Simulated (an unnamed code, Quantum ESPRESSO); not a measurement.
# honeycomb InP, 1 layer in a field-effect set-up, part 3 of 8

How rigid are the bands of honeycomb InP, 1 layer under field-effect doping?

Quantum ESPRESSO 7.5; plane-wave DFT, LDA, GBRV ultrasoft pseudopotentials; geometry by the unnamed code with PAW datasets.

So far. Step 3 (SCF with pw.x: neutral sheet, no gate): The run needed 19 iterations to bring the estimated error under 1e-07 Ry.

## 6. Bands along a path: neutral sheet, no gate

The density is frozen and the levels are solved along a path.

g0.bands.in

```
&control
  prefix = 'g0.bands'
  outdir = './out'
  pseudo_dir = './pseudo'
  calculation = 'bands'
  tefield = .true.
  dipfield = .true.
/
&system
  ibrav = 0
  nat = 2
  ntyp = 2
  ecutwfc = 40
  ecutrho = 200
  occupations = 'smearing'
  smearing = 'fd'
  degauss = 0.004
  edir = 3
  emaxpos = 0.245778
  eopreg = 0.01
  eamp = 0.0
  nbnd = 15
/
&electrons
  conv_thr = 1e-07
  mixing_beta = 0.4
  electron_maxstep = 120
  mixing_mode = 'local-TF'
/
ATOMIC_SPECIES
  P   30.9738  p_lda_v1.5.uspp.F.UPF
  In  114.8180  in_lda_v1.4.uspp.F.UPF
CELL_PARAMETERS angstrom
  4.22035101947101 0.00000000000000 -0.00000000000000
  -2.11017550973551 3.65493119574945 -0.00000000000000
  -0.00000000000000 -0.00000000000000 22.50000000000000
ATOMIC_POSITIONS crystal
  P   0.666666666667 0.333333333333 0.488950774493
  In  0.333333333333 0.666666666667 0.511049225507
K_POINTS crystal_b
4
  0.0000000000 0.0000000000 0.0000000000 14
  0.5000000000 0.0000000000 0.0000000000 14
  0.3333333333 0.3333333333 0.0000000000 14
  0.0000000000 0.0000000000 0.0000000000 1
```

The run is started by

```bash
$ cp -r out/g0.save out/g0.bands.save
$ cp out/g0.xml out/g0.bands.xml
$ OMP_NUM_THREADS=1 mpirun -n 4 pw.x -nk 4 -in g0.bands.in > g0.bands.out
```

The log of the run:

```text
[banner, memory and clock lines left out]
Program PWSCF v.7.5 starts

          URL

     Presently no symmetry can be used with electric field

     Atomic positions and unit cell read from directory:
     ./out/g0.bands.save/

     G-vector sticks info

     bravais-lattice index     =            0
     lattice parameter (alat)  =       7.9753  a.u.
     unit-cell volume          =    2342.1079 (a.u.)^3
     number of atoms/cell      =            2
     number of atomic types    =            2
     number of electrons       =        18.00
     number of Kohn-Sham states=           15
     kinetic-energy cutoff     =      40.0000  Ry
     charge density cutoff     =     200.0000  Ry
     Exchange-correlation=  SLA  PZ   NOGX NOGC
                           (   1   1   0   0   0   0   0)

     celldm(1)=   7.975308  celldm(2)=   0.000000  celldm(3)=   0.000000
     celldm(4)=   0.000000  celldm(5)=   0.000000  celldm(6)=   0.000000

     crystal axes: (cart. coord. in units of alat)
               a(1) = (   1.000000   0.000000  -0.000000 )
               a(2) = (  -0.500000   0.866025  -0.000000 )
               a(3) = (  -0.000000  -0.000000   5.331310 )

     reciprocal axes: (cart. coord. in units 2 pi/alat)
               b(1) = (  1.000000  0.577350  0.000000 )
               b(2) = (  0.000000  1.154701  0.000000 )
               b(3) = (  0.000000  0.000000  0.187571 )

     PseudoPot. # 1 for P  read from file:
     ./pseudo/p_lda_v1.5.uspp.F.UPF
     Pseudo is Ultrasoft + core correction, Zval =  5.0
     Generated by new atomic code, or converted to UPF format
     Using radial grid of  903 points,  6 beta functions with:
                l(1) =   0
                l(2) =   0
                l(3) =   1
                l(4) =   1
                l(5) =   2
                l(6) =   2
     Q(r) pseudized with  8 coefficients,  rinner =    1.300   1.300   1.300
                                                       1.300   1.300

     PseudoPot. # 2 for In read from file:
     ./pseudo/in_lda_v1.4.uspp.F.UPF
     Pseudo is Ultrasoft + core correction, Zval = 13.0
     Generated by new atomic code, or converted to UPF format
     Using radial grid of  889 points,  6 beta functions with:
                l(1) =   0
                l(2) =   0
                l(3) =   1
                l(4) =   1
                l(5) =   2
                l(6) =   2
     Q(r) pseudized with  6 coefficients,  rinner =    1.400   1.400   1.400
                                                       1.400   1.400

     atomic species   valence    mass     pseudopotential
     P                 5.00    30.97380     P ( 1.00)
     In               13.00   114.81800     In( 1.00)

     No symmetry found

   Cartesian axes

     site n.     atom                  positions (alat units)
         1        P      tau(   1) = (   0.5000000   0.2886751   2.6067482  )
         2        In     tau(   2) = (  -0.0000000   0.5773503   2.7245619  )

     number of k points=    43  Fermi-Dirac smearing, width (Ry)=  0.0040
                       cart. coord. in units 2pi/alat
        k(    1) = (   0.0000000   0.0000000   0.0000000), wk =   0.0465116
        k(    2) = (   0.0357143   0.0206197   0.0000000), wk =   0.0465116
        k(    3) = (   0.0714286   0.0412393   0.0000000), wk =   0.0465116
        k(    4) = (   0.1071429   0.0618590   0.0000000), wk =   0.0465116
        k(    5) = (   0.1428571   0.0824786   0.0000000), wk =   0.0465116
        k(    6) = (   0.1785714   0.1030983   0.0000000), wk =   0.0465116
        k(    7) = (   0.2142857   0.1237179   0.0000000), wk =   0.0465116
        k(    8) = (   0.2500000   0.1443376   0.0000000), wk =   0.0465116
        k(    9) = (   0.2857143   0.1649572   0.0000000), wk =   0.0465116
        k(   10) = (   0.3214286   0.1855769   0.0000000), wk =   0.0465116
        k(   11) = (   0.3571429   0.2061965   0.0000000), wk =   0.0465116
        k(   12) = (   0.3928571   0.2268162   0.0000000), wk =   0.0465116
        k(   13) = (   0.4285714   0.2474358   0.0000000), wk =   0.0465116
        k(   14) = (   0.4642857   0.2680555   0.0000000), wk =   0.0465116
        k(   15) = (   0.5000000   0.2886751   0.0000000), wk =   0.0465116
        k(   16) = (   0.4880952   0.3092948   0.0000000), wk =   0.0465116
        k(   17) = (   0.4761905   0.3299144   0.0000000), wk =   0.0465116
        k(   18) = (   0.4642857   0.3505341   0.0000000), wk =   0.0465116
        k(   19) = (   0.4523810   0.3711537   0.0000000), wk =   0.0465116
        k(   20) = (   0.4404762   0.3917734   0.0000000), wk =   0.0465116
        k(   21) = (   0.4285714   0.4123930   0.0000000), wk =   0.0465116
        k(   22) = (   0.4166667   0.4330127   0.0000000), wk =   0.0465116
        k(   23) = (   0.4047619   0.4536324   0.0000000), wk =   0.0465116
        k(   24) = (   0.3928571   0.4742520   0.0000000), wk =   0.0465116
        k(   25) = (   0.3809524   0.4948717   0.0000000), wk =   0.0465116
        k(   26) = (   0.3690476   0.5154913   0.0000000), wk =   0.0465116
        k(   27) = (   0.3571429   0.5361110   0.0000000), wk =   0.0465116
        k(   28) = (   0.3452381   0.5567306   0.0000000), wk =   0.0465116
        k(   29) = (   0.3333333   0.5773503   0.0000000), wk =   0.0465116
        k(   30) = (   0.3095238   0.5361110   0.0000000), wk =   0.0465116
        k(   31) = (   0.2857143   0.4948717   0.0000000), wk =   0.0465116
        k(   32) = (   0.2619048   0.4536324   0.0000000), wk =   0.0465116
        k(   33) = (   0.2380952   0.4123930   0.0000000), wk =   0.0465116
        k(   34) = (   0.2142857   0.3711537   0.0000000), wk =   0.0465116
        k(   35) = (   0.1904762   0.3299144   0.0000000), wk =   0.0465116
        k(   36) = (   0.1666667   0.2886751   0.0000000), wk =   0.0465116
        k(   37) = (   0.1428571   0.2474358   0.0000000), wk =   0.0465116
        k(   38) = (   0.1190476   0.2061965   0.0000000), wk =   0.0465116
        k(   39) = (   0.0952381   0.1649572   0.0000000), wk =   0.0465116
        k(   40) = (   0.0714286   0.1237179   0.0000000), wk =   0.0465116
        k(   41) = (   0.0476190   0.0824786   0.0000000), wk =   0.0465116
        k(   42) = (   0.0238095   0.0412393   0.0000000), wk =   0.0465116
        k(   43) = (   0.0000000   0.0000000   0.0000000), wk =   0.0465116

     Dense  grid:   111677 G-vectors     FFT dimensions: (  36,  36, 192)

     Smooth grid:    79881 G-vectors     FFT dimensions: (  36,  36, 180)

     The potential is recalculated from file :
     ./out/g0.bands.save/charge-density

     negative rho (up, down):  3.036E-04 0.000E+00

     Adding external electric field

[...]
-3.8862  -1.7851   0.1957   1.1885   1.4536   1.7024   1.7376

          k = 0.1429 0.0825 0.0000 (  9956 PWs)   bands (ev):

   -17.5050 -17.3977 -17.3859 -17.2902 -17.2837 -13.3998  -5.7434  -4.7566
    -4.0134  -1.5018   0.2183   1.1843   1.5476   1.8049   2.0034

          k = 0.1786 0.1031 0.0000 (  9976 PWs)   bands (ev):

   -17.5050 -17.3968 -17.3806 -17.2923 -17.2822 -13.3055  -6.0684  -4.8064
    -4.1555  -1.3007   0.1893   1.2881   1.6682   1.9306   2.1387

          k = 0.2143 0.1237 0.0000 (  9994 PWs)   bands (ev):

   -17.5060 -17.3948 -17.3749 -17.2946 -17.2802 -13.1931  -6.4662  -4.7555
    -4.3028  -1.1894   0.1079   1.4665   1.8228   2.0597   2.2389

          k = 0.2500 0.1443 0.0000 (  9992 PWs)   bands (ev):

   -17.5081 -17.3918 -17.3693 -17.2968 -17.2777 -13.0649  -6.8821  -4.6533
    -4.4477  -1.1565  -0.0096   1.6282   2.0301   2.2012   2.4571

          k = 0.2857 0.1650 0.0000 ( 10006 PWs)   bands (ev):

   -17.5111 -17.3882 -17.3641 -17.2989 -17.2747 -12.9243  -7.2895  -4.5836
    -4.5227  -1.1810  -0.1531   1.7491   2.2716   2.3971   2.7702

          k = 0.3214 0.1856 0.0000 ( 10016 PWs)   bands (ev):

   -17.5146 -17.3843 -17.3596 -17.3008 -17.2714 -12.7764  -7.6725  -4.7057
    -4.3762  -1.2420  -0.3134   1.8733   2.5232   2.6394   3.1311

          k = 0.3571 0.2062 0.0000 ( 10018 PWs)   bands (ev):

   -17.5182 -17.3804 -17.3560 -17.3023 -17.2679 -12.6283  -8.0182  -4.8103
    -4.2243  -1.3234  -0.4758   2.0252   2.7936   2.9080   3.4587

          k = 0.3929 0.2268 0.0000 ( 10006 PWs)   bands (ev):

   -17.5215 -17.3771 -17.3532 -17.3033 -17.2648 -12.4899  -8.3131  -4.8943
    -4.0790  -1.4131  -0.6219   2.2062   3.0874   3.1893   3.6393

          k = 0.4286 0.2474 0.0000 ( 10030 PWs)   bands (ev):

   -17.5242 -17.3747 -17.3514 -17.3041 -17.2623 -12.3745  -8.5418  -4.9557
    -3.9550  -1.4982  -0.7352   2.4033   3.3745   3.4519   3.7170

          k = 0.4643 0.2681 0.0000 ( 10014 PWs)   bands (ev):

   -17.5259 -17.3731 -17.3502 -17.3045 -17.2606 -12.2966  -8.6882  -4.9931
    -3.8698  -1.5616  -0.8055   2.5838   3.4044   3.7749   3.9310

          k = 0.5000 0.2887 0.0000 ( 10006 PWs)   bands (ev):

   -17.5264 -17.3726 -17.3498 -17.3046 -17.2600 -12.2689  -8.7388  -5.0057
    -3.8391  -1.5853  -0.8292   2.6682   3.3571   4.0704   4.1477

          k = 0.4881 0.3093 0.0000 ( 10030 PWs)   bands (ev):

   -17.5261 -17.3728 -17.3500 -17.3045 -17.2602 -12.2665  -8.7380  -5.0316
    -3.8329  -1.5735  -0.8074   2.6675   3.3591   4.0229   4.1513

          k = 0.4762 0.3299 0.0000 ( 10022 PWs)   bands (ev):

   -17.5251 -17.3730 -17.3502 -17.3044 -17.2606 -12.2592  -8.7355  -5.1052
    -3.8156  -1.5428  -0.7401   2.6643   3.3648   3.8850   4.1621

          k = 0.4643 0.3505 0.0000 ( 10034 PWs)   bands (ev):

   -17.5236 -17.3735 -17.3506 -17.3041 -17.2615 -12.2473  -8.7318  -5.2165
    -3.7904  -1.5043  -0.6234   2.6556   3.3739   3.7153   4.1794

          k = 0.4524 0.3712 0.0000 ( 10034 PWs)   bands (ev):

   -17.5215 -17.3741 -17.3511 -17.3037 -17.2626 -12.2311  -8.7271  -5.3535
    -3.7603  -1.4683  -0.4567   2.6355   3.3851   3.5529   4.2020

          k = 0.4405 0.3918 0.0000 ( 10032 PWs)   bands (ev):

   -17.5190 -17.3749 -17.3516 -17.3033 -17.2639 -12.2111  -8.7222  -5.5048
    -3.7270  -1.4402  -0.2452   2.5960   3.3916   3.4235   4.2277

          k = 0.4286 0.4124 0.0000 ( 10028 PWs)   bands (ev):

   -17.5162 -17.3757 -17.3522 -17.3027 -17.2655 -12.1878  -8.7178  -5.6609
    -3.6917  -1.4212   0.0020   2.5305   3.3146   3.4166   4.2532

          k = 0.4167 0.4330 0.0000 ( 10020 PWs)   bands (ev):

   -17.5133 -17.3765 -17.3528 -17.3020 -17.2671 -12.1620  -8.7147  -5.8138
    -3.6552  -1.4103   0.2745   2.4406   3.2534   3.4330   4.2752

          k = 0.4048 0.4536 0.0000 ( 10040 PWs)   bands (ev):

   -17.5105 -17.3774 -17.3535 -17.3012 -17.2689 -12.1348  -8.7138  -5.9569
    -3.6182  -1.4063   0.5615   2.3364   3.2166   3.4557   4.2934

          k = 0.3929 0.4743 0.0000 ( 10034 PWs)   bands (ev):

   -17.5079 -17.3780 -17.3541 -17.3004 -17.2706 -12.1073  -8.7156  -6.0850
    -3.5818  -1.4081   0.8514   2.2300   3.1912   3.4893   4.3126

          k = 0.3810 0.4949 0.0000 ( 10032 PWs)   bands (ev):

   -17.5056 -17.3785 -17.3546 -17.2997 -17.2722 -12.0809  -8.7204  -6.1938
    -3.5473  -1.4144   1.1306   2.1306   3.1726   3.5367   4.3381

          k = 0.3690 0.5155 0.0000 ( 10014 PWs)   bands (ev):

   -17.5037 -17.3787 -17.3550 -17.2989 -17.2736 -12.0572  -8.7278  -6.2800
    -3.5166  -1.4236   1.3819   2.0431   3.1678   3.5946   4.3685

          k = 0.3571 0.5361 0.0000 ( 10008 PWs)   bands (ev):

   -17.5024 -17.3788 -17.3554 -17.2982 -17.2747 -12.0380  -8.7363  -6.3419
    -3.4917  -1.4338   1.5860   1.9681   3.1893   3.6503   4.3697

          k = 0.3452 0.5567 0.0000 ( 10006 PWs)   bands (ev):

   -17.5017 -17.3787 -17.3557 -17.2978 -17.2754 -12.0251  -8.7438  -6.3786
    -3.4750  -1.4421   1.7288   1.9030   3.2378   3.6772   4.3142

          k = 0.3333 0.5774 0.0000 ( 10020 PWs)   bands (ev):

   -17.5015 -17.3787 -17.3558 -17.2977 -17.2757 -12.0204  -8.7470  -6.3906
    -3.4689  -1.4456   1.7951   1.8603   3.2725   3.6718   4.3185

          k = 0.3095 0.5361 0.0000 ( 10002 PWs)   bands (ev):

   -17.5022 -17.3790 -17.3554 -17.2982 -17.2748 -12.0420  -8.7267  -6.3461
    -3.4969  -1.4259   1.6560   1.9386   3.0840   3.7337   4.1470

          k = 0.2857 0.4949 0.0000 ( 10014 PWs)   bands (ev):

   -17.5038 -17.3803 -17.3546 -17.2993 -17.2731 -12.1112  -8.6491  -6.2238
    -3.5843  -1.3574   1.4481   2.0160   2.7757   3.5226   4.0869

          k = 0.2619 0.4536 0.0000 ( 10026 PWs)   bands (ev):

   -17.5056 -17.3825 -17.3538 -17.3004 -17.2716 -12.2265  -8.4986  -6.0408
    -3.7251  -1.2393   1.2213   1.9851   2.6230   3.1673   3.6923

          k = 0.2381 0.4124 0.0000 ( 10032 PWs)   bands (ev):

   -17.5069 -17.3853 -17.3538 -17.3009 -17.2710 -12.3778  -8.2725  -5.8122
    -3.9024  -1.0873   0.9966   1.7671   2.7273   2.8245   3.3043

          k = 0.2143 0.3712 0.0000 ( 10032 PWs)   bands (ev):

   -17.5073 -17.3884 -17.3550 -17.3007 -17.2717 -12.5507  -7.9773  -5.5510
    -4.0974  -0.9291   0.7878   1.5065   2.5200   2.8851   2.9570

          k = 0.1905 0.3299 0.0000 ( 10008 PWs)   bands (ev):

   -17.5069 -17.3914 -17.3577 -17.2997 -17.2735 -12.7314  -7.6229  -5.2689
    -4.2935  -0.8035   0.6100   1.2792   2.2644   2.6451   2.7541

          k = 0.1667 0.2887 0.0000 ( 10018 PWs)   bands (ev):

   -17.5061 -17.3942 -17.3622 -17.2982 -17.2760 -12.9084  -7.2209  -4.9783
    -4.4765  -0.7588   0.4824   1.1090   2.0602   2.3903   2.4953

          k = 0.1429 0.2474 0.0000 (  9994 PWs)   bands (ev):

   -17.5050 -17.3963 -17.3681 -17.2961 -17.2786 -13.0732  -6.7848  -4.7054
    -4.6197  -0.8303   0.4085   1.0068   1.8956   2.2014   2.2615

          k = 0.1190 0.2062 0.0000 (  9986 PWs)   bands (ev):

   -17.5044 -17.3977 -17.3750 -17.2938 -17.2810 -13.2196  -6.3352  -4.7576
    -4.4108  -1.0130   0.3570   0.9784   1.7456   2.0367   2.1246

          k = 0.0952 0.1650 0.0000 (  9966 PWs)   bands (ev):

   -17.5045 -17.3983 -17.3820 -17.2913 -17.2829 -13.3436  -5.9163  -4.7898
    -4.1692  -1.2824   0.2980   1.0184   1.6061   1.8707   2.0829

          k = 0.0714 0.1237 0.0000 (  9934 PWs)   bands (ev):

   -17.5052 -17.3982 -17.3883 -17.2891 -17.2843 -13.4423  -5.6233  -4.6550
    -3.9680  -1.6208   0.2308   1.1087   1.4889   1.7372   1.8963

          k = 0.0476 0.0825 0.0000 (  9918 PWs)   bands (ev):

   -17.5063 -17.3978 -17.3931 -17.2874 -17.2853 -13.5138  -5.5103  -4.3167
    -3.8181  -2.0106   0.1682   1.2225   1.4022   1.5959   1.6521

          k = 0.0238 0.0412 0.0000 (  9872 PWs)   bands (ev):

   -17.5072 -17.3972 -17.3960 -17.2863 -17.2857 -13.5572  -5.4875  -3.9137
    -3.7260  -2.4021   0.1239   1.3205   1.3507   1.4234   1.5880

          k = 0.0000 0.0000 0.0000 (  9877 PWs)   bands (ev):

   -17.5076 -17.3971 -17.3971 -17.2859 -17.2859 -13.5717  -5.4856  -3.6949
    -3.6949  -2.6122   0.1079   1.3293   1.3649   1.3649   1.5673

     XML data file, pseudopotentials, collected wavefunctions

[key lines of the parts left out:]
Dipole field          0.0008 Ry au,
```

Read from the output:

```
valence top, on the run's zero : -3.469 eV
gap by band count              : 0.8568 eV
```

Band numbers count within the set of bands kept for display. Electronic bands along the path, in eV, zero at the highest filled level of the SCF mesh; v1 is the highest filled band, c1 the lowest empty one:

| point | v3 | v2 | v1 | c1 | c2 | c3 | c4 |
| --- | --- | --- | --- | --- | --- | --- | --- |
| Γ | -2.02 | -0.23 | -0.23 | 0.86 | 3.58 | 4.80 | 4.83 |
| halfway | -3.41 | -1.19 | -0.98 | 2.31 | 3.46 | 5.10 | 5.50 |
| M | -5.27 | -1.54 | -0.37 | 1.88 | 2.64 | 6.14 | 6.83 |
| halfway | -5.25 | -2.35 | -0.19 | 2.06 | 3.74 | 5.91 | 6.72 |
| K | -5.28 | -2.92 | 0.00 | 2.02 | 5.26 | 5.33 | 6.74 |
| halfway | -3.75 | -1.51 | -1.01 | 2.71 | 3.95 | 4.58 | 5.53 |
| Γ | -2.02 | -0.23 | -0.23 | 0.86 | 3.58 | 4.80 | 4.83 |

The electronic bands as a text plot (rows in eV, shown from -5.3 to 5.0 only):

```
    4.8 |++++++++++                   +     +++  +++       ++++++
    4.4 |                            +         ++++ +++++++++
    4.0 |                           +              ++++++++
    3.5 |+++++++++++              ++                       ++++++
    3.1 |           ++++        ++
    2.7 |               ++++++++                 +++++++
    2.2 |       ++++++++++       +++++++  +++++++       +++
    1.8 |    +++          +++++++       ++                 ++
    1.4 |  ++                                                +
    1.0 |++                                                   +++
    0.5 |
    0.1 |                            *********
   -0.3 |*******          ***********         ***          ******
   -0.8 |  **   **** *****                       ***    ***  *
   -1.2 |    ***********                            *********
   -1.6 |               ********                   ***
   -2.1 |*****                  ***              **        ******
   -2.5 |     ***                  ***        ***        **
   -2.9 |        **                   ********          *
   -3.3 |          *                                  **
   -3.8 |           *                               **
   -4.2 |            **                            *
   -4.6 |              ***                     ****
   -5.1 |                 *********************
         Γ                   M           K                      Γ
```

Along this path the valence top lies at K and the conduction bottom at Γ.

(Continued in part 4 of 8.)

[Logs are printed without paths, hosts, clocks, repeated set-up lines and the standing remarks that a program may print on its own settings, such as how far it seeks lower states.]

[Hosts, paths, dates, database ids (printed as entryN), source tags and the programs' standing remarks are cut or masked in the printed files.]

[Maps of the electrostatic potential energy from the unnamed code leave out the sawtooth potential of an applied field or a dipole correction, so their vacuum need not be flat; planar profiles and work functions include it.]
